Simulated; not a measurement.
# WS2/WS2 (bilayer of trigonal-prismatic sheets, stacked parallel): band gap by G0W0 on PBE, part 2 of 2

Wanted: the fundamental gap of WS2/WS2 (bilayer of trigonal-prismatic sheets, stacked parallel) with a many-body correction, and what it costs.

PBE, then G0W0 on it, plane waves, PAW. Known limits of the many-body steps: not at the basis limit; coarse mesh for a sheet; no spin-orbit coupling.

So far. Step 2 (The PBE band structure): The gap is indirect, with the least direct gap 0.25 eV higher. Step 3 (The quasiparticle correction): The gap on the mesh goes from 1.75 eV to 2.39 eV, a correction of +0.64 eV. Between the two edge states, bare exchange in place of the xc potential would open the gap by 5.00 eV, and correlation takes back 4.35 eV. The start differs from the 1.66 eV found before because this mesh misses an edge.

## 4. Spin-orbit coupling

Spin-orbit coupling can split or shift the edges; a non-collinear run measures by how much.

This step: DFT, PBE with spin-orbit coupling, plane waves, PAW; PAW set soft_1.

File input.yaml:

```yaml
crystal:
  lattice:
    - [3.1569631836, 0.0, 0.0]
    - [-1.5784815918, 2.7340103158, 0.0]
    - [0.0, 0.0, 42.9]
  atoms:
    - { symbol: W, position: [0.3333333333, 0.6666666667, 0.4221039433] }
    - { symbol: S, position: [0.6666666667, 0.3333333333, 0.4588163664] }
    - { symbol: S, position: [0.6666666667, 0.3333333333, 0.385347574] }
    - { symbol: W, position: [0.3333333333, 0.6666666667, 0.5778960567] }
    - { symbol: S, position: [0.6666666667, 0.3333333333, 0.614652426] }
    - { symbol: S, position: [0.6666666667, 0.3333333333, 0.5411836336] }
  periodic: [true, true, false]
kpoints:
  mp_grid: { grid: [9, 9, 1] }
  band_path:
    path:
      - [0.0, 0.0, 0.0]
      - [0.5, 0.0, 0.0]
      - [0.3333333333, 0.3333333333, 0.0]
      - [0.1666666667, 0.1666666667, 0.0]
    npoints: 1
hamiltonian:
  xc: pbe
  pseudopotentials: { kind: paw_fr, paw: { folder: soft_1 } }
scf:
  occupations: { method: fixed }
  n_extra_bands: 12
magnetization:
  noncollinear: true
  spin_orbit: true
output:
  eigenvalues: true
```

The run is started by

```sh
$ dft run input.yaml --threads 3 --pin off --max-ram 92160MiB --backend cuda --events-out ev --progress --plain --runs-dir out --devices 1 --max-vram 13GiB
```

Numbers of over 12 decimals in the logs are rounded to 6 here.

Output:

```text
[...]
GPUs: using 1 of 1 available (devices: 1).
[...]
non-collinear run that drives no moment, with spin-orbit: no starting moment large enough to seed its density (crystal.atoms[].spin), no starting occupations that ask for one, no magnetisation constraint and no magnetic field, so the semilocal B_xc is pinned to zero
[...]
GPU FFT provider: cuFFT
GPU libraries: cuBLAS 13.8.2, cuFFT 12.4.0, cuSOLVER 12.3.4
Crystal: 6 atoms, lattice volume = 370.277 Å³
Basis set: ecut = 420 eV, 7163 PW (Γ)
Bands: 64, of which v1, the nominal top of the filled ones, is band 52 counted from 1 (51 counted from 0)
Symmetry: 12 space group operations + 12 with time reversal
[...]
k-points: 12 of 81 (time reversal used)
Projection manifold: j_resolved (fully-relativistic pseudo-atomic orbitals)
[...]
GPU buffer pool allocated for 165888 grid points (all kernels)
[...]
SCF iter   1: F=—  HF=-24435.144681 eV  |F-HF|=—  |Δ(HF+E_count)|=         —  Δρ=2.59e-2  dr2=2.88e0  dr2_m=0.00e0 (ungated)  ethr=3.10e-3  |M|=0.00e0 ∫|m|=0.00e0 μB  |m|>n=0.0e0 m-floor=0.0e0 τ_xc=0.0e0  β_m=0.30  ⟨swp⟩=7.4  Hψ=5038  notcnv=0  defer=86
[...]
spin=Noncollinear: Resta preconditioning applied to the charge; magnetization (m_x, m_y, m_z) channels mix plain (no charge-response kernel on spin).
SCF iter   2: F=—  HF=-24434.542255 eV  |F-HF|=—  |Δ(HF+E_count)|=   6.02e-1  Δρ=1.51e-2  dr2=9.60e-1  dr2_m=0.00e0 (ungated)  ethr=3.10e-3  |M|=0.00e0 ∫|m|=0.00e0 μB  |m|>n=0.0e0 m-floor=0.0e0 τ_xc=0.0e0  β_m=0.45  ⟨swp⟩=3.5  Hψ=1498  notcnv=0  defer=85
[...]
SCF iter  11: F=-24434.256940 eV  HF=-24434.256940 eV  |F-HF|=2.49e-8  |Δ(HF+E_count)|=   2.89e-8  Δρ=9.42e-7  dr2=2.70e-8  dr2_m=0.00e0 (ungated)  ethr=1.92e-10  |M|=0.00e0 ∫|m|=0.00e0 μB  |m|>n=0.0e0 m-floor=0.0e0 τ_xc=0.0e0  ⟨swp⟩=20.5  Hψ=4924  notcnv=0
SCF 1 converged in 11 iterations: F = -24434.256940 eV  dr2 = 2.70e-8
[...]
concurrent solve slots: 2 of 3 are kept, ahead of what memory takes: no pass of the eigensolver takes more rounds on 2
[...]
SCF converged after 11 iterations
Magnetization: |M| = 0.0000 μB,  M = (+0.0000, +0.0000, +0.0000) μB
Absolute magnetization: 0.0000 μB (∫|m|)
  site 0: m = (+0.0000, +0.0000, +0.0000) μB, |m| = 0.0000 μB  (R = 0.99 Å)
  site 1: m = (+0.0000, +0.0000, +0.0000) μB, |m| = 0.0000 μB  (R = 0.99 Å)
  site 2: m = (+0.0000, +0.0000, +0.0000) μB, |m| = 0.0000 μB  (R = 0.99 Å)
  site 3: m = (+0.0000, +0.0000, +0.0000) μB, |m| = 0.0000 μB  (R = 0.99 Å)
  site 4: m = (+0.0000, +0.0000, +0.0000) μB, |m| = 0.0000 μB  (R = 0.99 Å)
  site 5: m = (+0.0000, +0.0000, +0.0000) μB, |m| = 0.0000 μB  (R = 0.99 Å)
Free energy (F): -24434.256940 eV
[...]
Internal energy: -24434.256940 eV  (E = F + TS)
E sigma→0 (E₀):  -24434.256940 eV
Fermi energy:    -5.444284 eV
[...]
--- Band table (eV; the first three rows and the last of 12) ---
  k-point 0: bands = [... 48 lower, -5.9702, -5.9702, -5.4793, -5.4793, -2.8350, -2.8350, -2.8150, -2.8150, ... 8 higher]
  k-point 1: bands = [... 48 lower, -6.0376, -6.0376, -5.6559, -5.6559, -3.2095, -3.2095, -3.0714, -3.0714, ... 8 higher]
  k-point 2: bands = [... 48 lower, -6.4667, -6.4667, -6.2940, -6.2940, -3.6402, -3.6402, -3.3226, -3.3226, ... 8 higher]
  k-point 11: bands = [... 48 lower, -5.9074, -5.8688, -5.4963, -5.4443, -3.8033, -3.7920, -3.7627, -3.7588, ... 8 higher]
```

Run time: 15 s. Hardware: 1 × NVIDIA H100 80GB HBM3 (shared by 6 runs) with 3 threads of AMD EPYC 7R13 (Zen 3), shared host; peak memory 1 GiB.

This step gave:

| Quantity | Value |
| --- | --- |
| gap | 1.479 eV |
| valence top at | K |
| conduction bottom at | k = (0.167, 0.167, 0.000) |
| least direct gap | 1.641 eV |
| cell height | 42.9 Å |
| thickness between outer atoms | 9.837 Å |
| ionisation potential (top face) | 5.444 eV |
| electron affinity (top face) | 3.965 eV |

The gap stands −0.18 eV against PBE, and the valence top moves to (0.333, 0.333, 0.000).

With spin-orbit coupling the PBE gap goes from 1.661 eV to 1.479 eV, a change of −0.182 eV, read at the same corners and edge points and on the mesh. Added to the G0W0 gap, 2.306 eV (2.391 eV on the mesh, less 0.085 eV for edges off it), it gives 2.124 eV.

## 5. What came out

```json
{"PBE gap": "1.66 eV, indirect", "G0W0 gap on the mesh": "2.39 eV, from k = Γ to k = (0.111, 0.222, 0.000)", "G0W0 gap over the zone (rigid shift)": "2.31 eV", "with the spin-orbit change": "2.12 eV", "GW settings": "9×9×1 mesh, 601 empty bands, screening to 80 eV, PAW set soft_1 files", "known limits": "not at the basis limit; coarse mesh for a sheet"}
```

In words: G0W0 changes the gap by +0.64 eV, from 1.75 eV to 2.39 eV on the mesh: the valence edge shifts by −0.18 eV and the conduction edge by +0.46 eV on the run's own scale; in a sheet such absolute shifts are far from their band limit. Z is 0.75 and 0.75 at the edges, as usual for well-defined quasiparticles. The GW step took 3.8 min, about 13 times the 18 s of the PBE step. The run is at finite bands, cutoff and mesh; with a second rung (271 bands and 44 eV gave 2.35 eV, 627 bands and 80 eV 2.39 eV), a line in one over the bands estimates the limit at 2.42 eV on this mesh. The coupling also moves a band edge to another k point, so its change of the gap does not carry over to G0W0 exactly. The mesh in the plane is coarse for a sheet; gap and any exciton binding can still move on denser ones.

[Paths, hosts, dates, memory and timing lines, banners, echoed tables and standing remarks are left out of the program output.]

[Logs are printed without paths, hosts, clocks, repeated set-up lines and the standing remarks that a program may print on its own settings, such as how far it seeks lower states.]

[Runs of the session that timed out or met a known fault of the program may be left out.]

[Cells called generated may have been cut or substituted from an entry of the Crystallography Open Database or the Materials Project.]

[Hosts, paths, dates, database ids (printed as entryN), source tags and the programs' standing remarks are cut or masked in the printed files.]
